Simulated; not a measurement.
```xyz
27
Lattice="2.689 0.000 0.000 0.000 2.689 0.000 0.000 0.000 65.631" Properties=species:S:1:pos:R:3 subject="Rh(100) + 1 layer Pt(100) / 4.0 Å vacuum / Rh(100) under bias" method="plane-wave DFT, PBE, PAW files; density and current solved under bias between two reservoirs (Landauer), atoms on ideal sites; PAW set soft_1 (and 1 further level or step)" program="unnamed code" settings_of_one_run="cutoff 420 eV, 7×7×1 k-mesh, Fermi-Dirac occupations, smearing width 0.1 eV, lead face Rh(100), overlayer Pt(100), overlayer layers 1, gap 4 A, plane to plane, PAW set soft 1" cost="1 run, 21 min in all on 4 threads of Arm Neoverse V2, shared host (the runs of this entry)" notes="The program’s warnings: xc potential rough in thin density. On every other k-point the current differs by up to 7.5 % (at 1 V), a sign, though no proof, that the mesh serves. Spin-orbit coupling is left out, which matters for Pt." conductance_at_0_v="4.4e14 S/m²" current_density_at_minus_1_v="-3.22e14 A/m²" current_density_at_minus_0p5_v="-1.89e14 A/m²" current_density_at_0p5_v="2.09e14 A/m²" current_density_at_1_v="3.39e14 A/m²" voltage_drop_at_1_v="0.865 V"
Rh    0.000    0.000    7.000
Rh    1.345    1.345    8.902
Rh    0.000    0.000   10.803
Rh    1.345    1.345   12.705
Rh    0.000    0.000   14.606
Rh    1.345    1.345   16.508
Rh    0.000    0.000   18.409
Rh    1.345    1.345   20.311
Rh    0.000    0.000   22.212
Rh    1.345    1.345   24.114
Rh    0.000    0.000   26.015
Rh    1.345    1.345   27.917
Rh    0.000    0.000   29.819
Pt    1.345    1.345   31.812
Rh    1.345    1.345   35.812
Rh    0.000    0.000   37.714
Rh    1.345    1.345   39.615
Rh    0.000    0.000   41.517
Rh    1.345    1.345   43.418
Rh    0.000    0.000   45.320
Rh    1.345    1.345   47.221
Rh    0.000    0.000   49.123
Rh    1.345    1.345   51.024
Rh    0.000    0.000   52.926
Rh    1.345    1.345   54.827
Rh    0.000    0.000   56.729
Rh    1.345    1.345   58.631
```

[Logs are printed without paths, hosts, clocks, repeated set-up lines and the standing remarks that a program may print on its own settings, such as how far it seeks lower states.]

[Hosts, paths, dates, database ids (printed as entryN), source tags and the programs' standing remarks are cut or masked in the printed files.]
